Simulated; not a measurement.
# Settings and their price: the unslipped end of a generalised stacking fault on (111) (shuffle set) of a GaAs-GaSb solid solution (48 atoms)

The cell holds 48 atoms: 24 Ga, 10 Sb and 14 As. Its edges and angles: a = 8.267 Å, b = 7.159 Å, c = 20.249 Å, α = 90.0°, β = 90.0°, γ = 90.0°. It derives from GaAs and GaSb. Zinc-blende GaAs lattice (a = 5.8453 Å, the value set for the mixture), cell with z along [111], 2 x 1 x 2 periods; the third cell vector is tilted by 0.000 of 1/2[1-10] and lengthened by 0 Å, so the stacking has no slip (shuffle set); displaced by a Gaussian of 0.01 Å; 10 of 24 As sites given to Sb at random (lattice constant by Vegard's rule between GaAs and GaSb).

Geometry: as built.

Reference run: Kohn-Sham DFT, PBE, PAW (set soft_2), plane waves, cutoff 420 eV, k-mesh 2×2×1, fermi-dirac smearing of 0.05 eV.

```
r.m.s. force component : 0.5006 eV/Å
pressure               : 3.615 GPa
SCF cycles             : 8
time                   : 3.2 min on 4 threads of Intel Xeon Platinum 8488C (Sapphire Rapids), shared host
```

**Question.** The same geometry is run again with each of these changes. How far do the results move, and how long does each run take?
- support functions low
- dispersion D3(BJ)
- Γ point alone
- support functions medium
- functional PBEsol
- cutoff 200 eV
- functional RPBE
- cutoff 250 eV

Each row is set against the plane-wave reference (Kohn-Sham DFT, PBE, PAW (set soft_2), plane waves; r.m.s. force component 0.501 eV/Å). Energies are set beside the reference only for runs with its functional, potentials and electron count. The program adds a Pulay correction for the finite basis to its stress, so pressure follows the cutoff otherwise than in a code without one. Times are for 4 threads of Intel Xeon Platinum 8488C (Sapphire Rapids), shared host. The reference's time includes Bader charges, the DOS, ELF and grids, which some other runs skip.

```
                     run  Δ force, r.m.s. (meV/Å)  share of r.m.s. force (%)  Δ energy (meV/atom)  Δ pressure (GPa)  cycles     time  host memory (GiB)
               reference                        -                          -                    -                 -       8  3.2 min                5.3
   support functions low                    0.583                      0.117                -1.50            0.0037      11     89 s                2.6
       dispersion D3(BJ)                     1.53                      0.306                    -             -2.29       8     46 s                5.3
           Γ point alone                      197                       39.3                  234             0.948      10     11 s                1.8
support functions medium                    0.547                      0.109                -1.50            0.0047      13  1.7 min                2.6
       functional PBEsol                     16.6                       3.32                    -             -2.80       8     46 s                5.3
           cutoff 200 eV                     60.5                       12.1                 7633            -0.496      10     19 s                3.1
         functional RPBE                     9.68                       1.93                    -              1.76       8     47 s                5.3
           cutoff 250 eV                     17.1                       3.41                 1048            -0.874       9     24 s                4.2
```

Among the changes of functional, dispersion, potentials or spin set against this reference, functional PBEsol moves the forces most, by 17 meV/Å r.m.s. (3.3 %). Among numerical settings the force difference runs from 0.55 meV/Å (support functions medium) to 197 meV/Å (Γ point alone). Differences between support functions and plane waves include what basis error the plane-wave run still has. 

[Logs are printed without paths, hosts, clocks, repeated set-up lines and the standing remarks that a program may print on its own settings, such as how far it seeks lower states.]

[Hosts, paths, dates, database ids (printed as entryN), source tags and the programs' standing remarks are cut or masked in the printed files.]
